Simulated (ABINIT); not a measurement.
# A GW chain in ABINIT: AlGaP2 (zincblende [001] superlattice) (P-4m2), part 2 of 2

How does a plane-wave GW calculation on AlGaP2 (zincblende [001] superlattice) (P-4m2) run from the first input to the gap?

ABINIT 10.8.3; LDA and many-body steps on it, plane waves. Known limits of the many-body steps: not at the basis limit; no spin-orbit coupling; coarse k mesh.

So far. Step 2 (Ground state): The gap is indirect, with the least direct gap 0.06 eV higher. Step 3 (Empty states on the mesh, 4×4×4 mesh, 246 bands): On this mesh the gap is 1.440 eV.

The structure was built from a prototype and need not be the compound's stable phase.

## Step 4: Screening, 4×4×4 mesh, 224 bands, screening to 163.3 eV

The RPA dielectric matrix is built and inverted for each q.

This step: RPA screening on LDA, plane waves, norm-conserving pseudopotentials.

Input file run.abi:

```
acell 3*1.0 Angstrom
rprim 
  3.831797478269 -0.000000000000 -0.000000000000
  -0.000000000000 3.831797478269 0.000000000000
  -0.000000000000 0.000000000000 5.404841216857
ntypat 3
znucl 31 15 13
natom 4
typat 1 2 3 2
xred 
  0.000000000000 0.000000000000 0.125000000000
  0.500000000000 0.000000000000 0.374249172141
  0.500000000000 0.500000000000 0.625000000000
  0.000000000000 0.500000000000 0.875750827859
pp_dirpath "pseudos"
pseudos "Ga.upf, P.upf, Al.upf"
ecut 45
ngkpt 4 4 4
nshiftk 1
shiftk 0 0 0
kptopt 1
chksymbreak 0
istwfk *1
occopt 1
irdwfk 1
optdriver 3
nband 224
ecuteps 6
inclvkb 2
awtr 1
symchi 1
indata_prefix "in"
outdata_prefix "out"
tmpdata_prefix "tmp"
```

Launch:

```sh
$ OMP_NUM_THREADS=1 mpirun -n 4 abinit run.abi > log
```

Numbers of over 12 decimals in the logs are rounded to 6 here.

The log of the run:

```text
.Version 10.8.3 of ABINIT. v10.8.2 released Aug 2026.

 Symmetries : space group P-4 m 2 (#115); Bravais tP (primitive tetrag.)
[... echo of the input left out ...]
== DATASET  1 ==================================================================
-   mpi_nproc: 4, omp_nthreads: 1 (-1 if OMP is not activated)

--- !DatasetInfo
iteration_state: {dtset: 1, }
dimensions: {natom: 4, nkpt: 18, mband: 224, nsppol: 1, nspinor: 1, nspden: 1, mpw: 7774, }
cutoff_energies: {ecut:  45.0, pawecutdg:  -1.0, }
electrons: {nelect:   3.40000000E+01, charge:   0.00000000E+00, occopt:   1.00000000E+00, tsmear:   1.00000000E-02, }

 SCREENING: Calculation of the susceptibility and dielectric matrices

 Based on a program developped by R.W. Godby, V. Olevano, G. Onida, and L. Reining.
 Incorporated in ABINIT by V. Olevano, G.-M. Rignanese, and M. Torrent.
.Using double precision arithmetic ; gwpc =  8

[... cell and pseudopotentials left out ...]
--------------------------------------------------------------------------------

 ==== K-mesh for the wavefunctions ====
 Number of points in the irreducible wedge :    18
[... list of points left out ...]
 Together with  8 symmetry operations and time-reversal symmetry
 yields    64 points in the full Brillouin Zone.

 ==== Q-mesh for the screening function ====
 Number of points in the irreducible wedge :    18
[... list of points left out ...]
 Together with  8 symmetry operations and time-reversal symmetry
 yields    64 points in the full Brillouin Zone.

 setmesh: FFT mesh size selected  =    36x   36x   48
          total number of points  =        62208

 vcoul_init : cutoff-mode = AUXILIARY_FUNCTION
 q-points for optical limit:   1
     1)      0.000010    0.000020    0.000030

- screening: taking advantage of time-reversal symmetry
- Maximum band index for partially occupied states nbvw = 17
- Remaining bands to be divided among processors   nbcw = 207
- Number of bands treated by each node ~51

 Number of electrons calculated from density =   34.0000; Expected =   34.0000
 average of density, n =  0.063488
 r_s =    1.5550
 omega_plasma =   24.3054 [eV]

 calculating chi0 at frequencies [eV] :
  1    0.000000E+00    0.000000E+00
  2    0.000000E+00    2.430540E+01

--------------------------------------------------------------------------------
  q-point number  1        q = ( 0.000000, 0.000000, 0.000000) [r.l.u.]
--------------------------------------------------------------------------------
[... chi0 elements left out ...]
 For q-point:  0.000010 0.000020 0.000030
  dielectric constant =  11.0782
  dielectric constant without local fields =  12.3940

  Average fulfillment of the sum rule on Im[epsilon] for q-point    1 :     59.03  [%]
[... wings left out ...]
  q-point number  2        q = ( 0.250000, 0.000000, 0.000000) [r.l.u.]
--------------------------------------------------------------------------------
[... chi0 elements left out ...]
  Average fulfillment of the sum rule on Im[epsilon] for q-point    2 :     62.66  [%]

 [... 16 further q-points ...]
```

It took 11 min on 4 MPI ranks of Arm Neoverse V2, shared host; peak memory 5.8 GiB.

This step gave:

```yaml
eps_infinity_with_local_fields_on_this_mesh_along_the_program_s_q_direction: 11.08
the_same_without_local_fields: 12.39
plasma_frequency: 24.31 eV
plane_waves_in_the_screening_matrix: 359
```

Local fields lower ε∞ by 11 %. On a Γ-centred mesh this coarse the value itself is usually too large, while a short band sum pulls it down.

## Step 5: Self-energy, 4×4×4 mesh, 224 bands, screening to 163.3 eV

The self-energy is evaluated for the states that the input lists, and the levels follow from it, in one-shot runs by the linearised quasiparticle equation.

This step: G0W0 on LDA, plane waves, norm-conserving pseudopotentials.

run.abi: that of step 4 with these lines changed.

```diff
@@ -25,8 +25,17 @@
 irdwfk 1
-optdriver 3
+optdriver 4
 nband 224
+gwcalctyp 0
+ecutsigx 45
+symsigma 1
+nkptgw 2
+kptgw 
+  0.0000000000 0.0000000000 0.0000000000
+  0.5000000000 0.5000000000 0.0000000000
+bdgw 
+  16 19
+  15 19
 ecuteps 6
-inclvkb 2
-awtr 1
-symchi 1
+irdscr 1
+ppmodel 1
 indata_prefix "in"
```

The log of the run:

```text
.Version 10.8.3 of ABINIT. v10.8.2 released Aug 2026.

 Symmetries : space group P-4 m 2 (#115); Bravais tP (primitive tetrag.)
[... echo of the input left out ...]
== DATASET  1 ==================================================================
-   mpi_nproc: 4, omp_nthreads: 1 (-1 if OMP is not activated)

--- !DatasetInfo
iteration_state: {dtset: 1, }
dimensions: {natom: 4, nkpt: 18, mband: 224, nsppol: 1, nspinor: 1, nspden: 1, mpw: 7774, }
cutoff_energies: {ecut:  45.0, pawecutdg:  -1.0, }
electrons: {nelect:   3.40000000E+01, charge:   0.00000000E+00, occopt:   1.00000000E+00, tsmear:   1.00000000E-02, }

 SIGMA: Calculation of the GW corrections

 Based on a program developped by R.W. Godby, V. Olevano, G. Onida, and L. Reining.
 Incorporated in ABINIT by V. Olevano, G.-M. Rignanese, and M. Torrent.
.Using double precision arithmetic ; gwpc =  8

[... cell and pseudopotentials left out ...]
--------------------------------------------------------------------------------

 ==== K-mesh for the wavefunctions ====
 Number of points in the irreducible wedge :    18
[... list of points left out ...]
 Together with  8 symmetry operations and time-reversal symmetry
 yields    64 points in the full Brillouin Zone.

 ==== Q-mesh for screening function ====
 Number of points in the irreducible wedge :    18
[... list of points left out ...]
 Together with  8 symmetry operations and time-reversal symmetry
 yields    64 points in the full Brillouin Zone.

 vcoul_init : cutoff-mode = AUXILIARY_FUNCTION
 q-points for optical limit:   1
     1)      0.000010    0.000020    0.000030
 setmesh: FFT mesh size selected  =    45x   45x   64
          total number of points  =       129600

 Number of electrons calculated from density =   34.0000; Expected =   34.0000
 average of density, n =  0.063488
 r_s =    1.5550
 omega_plasma =   24.3054 [eV]

 === KS Band Gaps ===
  >>>> For spin  1
   Minimum direct gap =   1.4955 [eV], located at k-point      :   0.0000  0.0000  0.0000
   Fundamental gap    =   1.4397 [eV], Top of valence bands at :   0.0000  0.0000  0.0000
                                       Bottom of conduction at :   0.5000  0.5000  0.0000
 SIGMA fundamental parameters:
 PLASMON POLE MODEL  1
 number of plane-waves for SigmaX                 7731
 number of plane-waves for SigmaC and W            359
 number of plane-waves for wavefunctions          7731
 number of bands                                   224
 number of independent spin polarizations            1
 number of spinorial components                      1
 number of k-points in IBZ                          18
 number of q-points in IBZ                          18
 number of symmetry operations                       8
 number of k-points in BZ                           64
 number of q-points in BZ                           64
 number of frequencies for dSigma/dE                 9
 frequency step for dSigma/dE [eV]                0.25
 number of omega for Sigma on real axis              0
 max omega for Sigma on real axis  [eV]           0.00
 zcut for avoiding poles [eV]                     0.10

 EPSILON^-1 parameters (SCR file):
 dimension of the eps^-1 matrix on file            359
 dimension of the eps^-1 matrix used               359
 number of plane-waves for wavefunctions          7731
 number of bands                                   224
 number of q-points in IBZ                          18
 number of frequencies                               2
 number of real frequencies                          1
 number of imag frequencies                          1

 matrix elements of self-energy operator (all in [eV])

 Perturbative Calculation

--- !SelfEnergy_ee
iteration_state: {dtset: 1, }
kpoint     : [   0.000,    0.000,    0.000, ]
spin       : 1
KS_gap     :    1.495
QP_gap     :    2.374
Delta_QP_KS:    0.878
data: !SigmaeeData |
     Band     E0 <VxcDFT>   SigX SigC(E0)      Z dSigC/dE  Sig(E)    E-E0       E
       16   4.796 -12.580 -14.635   1.136   0.773  -0.293 -13.291  -0.711   4.085
       17   4.796 -12.580 -14.635   1.136   0.773  -0.293 -13.291  -0.711   4.085
       18   6.291  -9.593  -5.643  -3.739   0.798  -0.253  -9.425   0.168   6.459
       19   6.525 -11.318  -6.997  -3.811   0.792  -0.262 -10.914   0.404   6.929

--- !SelfEnergy_ee
iteration_state: {dtset: 1, }
kpoint     : [   0.500,    0.500,    0.000, ]
spin       : 1
KS_gap     :    3.850
QP_gap     :    4.886
Delta_QP_KS:    1.036
data: !SigmaeeData |
     Band     E0 <VxcDFT>   SigX SigC(E0)      Z dSigC/dE  Sig(E)    E-E0       E
       15   2.327 -11.480 -14.308   1.880   0.765  -0.308 -12.204  -0.725   1.602
       16   2.327 -11.480 -14.308   1.880   0.765  -0.308 -12.204  -0.725   1.602
       17   2.386 -10.990 -14.055   1.940   0.762  -0.312 -11.848  -0.858   1.528
       18   6.236  -9.313  -5.401  -3.689   0.801  -0.249  -9.135   0.178   6.414
       19   6.236  -9.313  -5.401  -3.689   0.801  -0.249  -9.135   0.178   6.414

== END DATASET(S) ==============================================================
================================================================================

 -outvars: echo values of variables after computation  --------
           etotal      0.0000000000E+00
            nband         224
             nkpt          18
          spgroup         115
 [... the other variables as echoed above ...]

 Calculation completed.
```

It took 54 s on 4 MPI ranks; peak memory 5.2 GiB.

Numbers from this step:

| Quantity | Value |
| --- | --- |
| G0W0 gap on the points computed | 2.329 eV |
| starting gap on the mesh | 1.440 eV |
| k of the valence top | 0, 0, 0 |
| k of the conduction bottom | 0.5, 0.5, 0 |
| Z at the valence top | 0.773 |
| Z at the conduction bottom | 0.801 |
| least direct G0W0 gap on the computed points | 2.374 eV |

The gap on the mesh goes from 1.44 eV to 2.33 eV, a correction of +0.89 eV.

Limits: finite bands, cutoff and mesh; no spin-orbit coupling; coarse k mesh. v1 is the top filled band, c1 the lowest empty one. Levels before and after the correction, in eV, zero at the valence-band top of each column:

```tsv
	conduction bottom	valence top
Kohn-Sham	1.44	0.00
G0W0	2.33	0.00
```

```tsv
	level	energy (eV)
Kohn-Sham	Γ v2-v1	0.000
Kohn-Sham	Γ c1	1.496
Kohn-Sham	Γ c2	1.729
Kohn-Sham	(0.5 0.5 0) v3-v2	-2.469
Kohn-Sham	(0.5 0.5 0) v1	-2.410
Kohn-Sham	(0.5 0.5 0) c1-c2	1.440
G0W0	Γ v2-v1	0.000
G0W0	Γ c1	2.374
G0W0	Γ c2	2.844
G0W0	(0.5 0.5 0) v3-v2	-2.483
G0W0	(0.5 0.5 0) v1	-2.557
G0W0	(0.5 0.5 0) c1-c2	2.329
```

## Step 6: Where the time went

Times are wall times on 4 MPI ranks of Arm Neoverse V2, shared host, good to a factor of about two.

```tsv
step	time	share	memory (GiB)
ground state	65 s	5 %	0.43
empty states on the mesh	6.7 min	34 %	0.91
screening	11 min	56 %	5.8
self-energy	54 s	5 %	5.2
```

## Step 7: What came out

```yaml
lda_gap: 1.44 eV, indirect
g0w0_gap_on_the_mesh: 2.33 eV
gw_settings: 4×4×4 mesh, 224 bands, screening to 163.3 eV, Godby-Needs plasmon pole
known_limits: not at the basis limit; no spin-orbit coupling; coarse k mesh
```

What this shows: G0W0 moves the gap on the mesh from 1.44 eV to 2.33 eV (+0.89 eV), with Z of 0.77 and 0.80 at the edges. Local fields lower the RPA ε∞ on this mesh from 12.39 to 11.08; a Γ-centred mesh this coarse tends to raise both, most where the direct gap is narrow, while a short band sum lowers them. Only 2 of the mesh's irreducible points were corrected, so a valley elsewhere could overtake. The dearest step here is «screening». Bands and cutoff are finite, so the gap is not at the basis limit. The miss can reach some tenths of an eV and take either sign; the mesh is an error of its own. In the G0W0 run levels were corrected at 2 k points alone, so a gap called «on the mesh» is the least over those, and an edge elsewhere would be missed. The 4×4×4 mesh is coarse for this cell, which bears on the long-range parts of exchange and screening. The many-body steps are scalar-relativistic: spin-orbit coupling is not in them.

[Paths, hosts, dates, memory and timing lines, banners, echoed tables and standing remarks are left out of the program output.]

[Logs are printed without paths, hosts, clocks, repeated set-up lines and the standing remarks that a program may print on its own settings, such as how far it seeks lower states.]

[Runs of the session that timed out or met a known fault of the program may be left out.]

[Hosts, paths, dates, database ids (printed as entryN), source tags and the programs' standing remarks are cut or masked in the printed files.]

[G0W0 gaps are taken among the corrected bands and points alone; a level outside them can change the order at an edge.]

[Where the unnamed code stands beside ABINIT at settings called matched, ABINIT's density can come from a denser mesh and the files from another edition; pairs whose starting gaps differed by over 0.03 eV were left out, so agreement reads better than it is.]
